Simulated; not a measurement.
In doubt: masses and optical values from hybrid runs of this build are listed as unsure (in some of the runs), which bears on the screening that GW takes from such a start.

SnTe (puckered monolayer (GeS type)), computed twice by G0W0.

The cell holds 4 atoms: 2 Sn and 2 Te. Cell: a = 4.559 Å, b = 4.562 Å, c = 29.500 Å, α = 90.0°, β = 90.0°, γ = 90.0°. Vacuum lies along c.

```xyz
4
Lattice="4.5594 0.0000 0.0000 0.0000 4.5617 0.0000 0.0000 0.0000 29.5000" Properties=species:S:1:pos:R:3
Sn    0.2522    0.0000   16.0839
Te    2.4835    2.2808   16.3288
Sn    2.5319    2.2808   13.4161
Te    0.2037    0.0000   13.1712
```

The structure was relaxed with PBE. The runs that relaxed it are not among those shown. Spin-orbit coupling is left out unless a run names it. PAW set soft_2, made with PBE.

The first (start HSE06, 6×6×1 mesh, 747 empty bands, screening to 66 eV; 1 × NVIDIA H100 80GB HBM3 (shared by 6 runs) with 3 threads of AMD EPYC 7R13 (Zen 3), shared host) gave, on its mesh: starting gap 1.56 eV, G0W0 gap 1.76 eV, mean of 1 + 4πα/V (set by the cell height) 4.92, 6.9 min.

The second gave: starting gap 1.21 eV, G0W0 gap 1.53 eV, mean of 1 + 4πα/V (set by the cell height) 6.71, 1.9 min.

Q: What was changed in the input? Choose among start, files, mesh, bands and cutoff, frequency model or another key.

Changed: start from HSE06 to PBE and frequency model from contour deformation to plasmon pole. A jump of this size in the start, with ε∞ moving the other way, marks another functional. Other changes could give like numbers; this is the one that was made.

Limits: not at the basis limit; coarse mesh for a sheet; no spin-orbit coupling.

[Paths, hosts, dates, memory and timing lines, banners, echoed tables and standing remarks are left out of the program output.]

[Logs are printed without paths, hosts, clocks, repeated set-up lines and the standing remarks that a program may print on its own settings, such as how far it seeks lower states.]

[Runs of the session that timed out or met a known fault of the program may be left out.]

[Cells called generated may have been cut or substituted from an entry of the Crystallography Open Database or the Materials Project.]

[Hosts, paths, dates, database ids (printed as entryN), source tags and the programs' standing remarks are cut or masked in the printed files.]
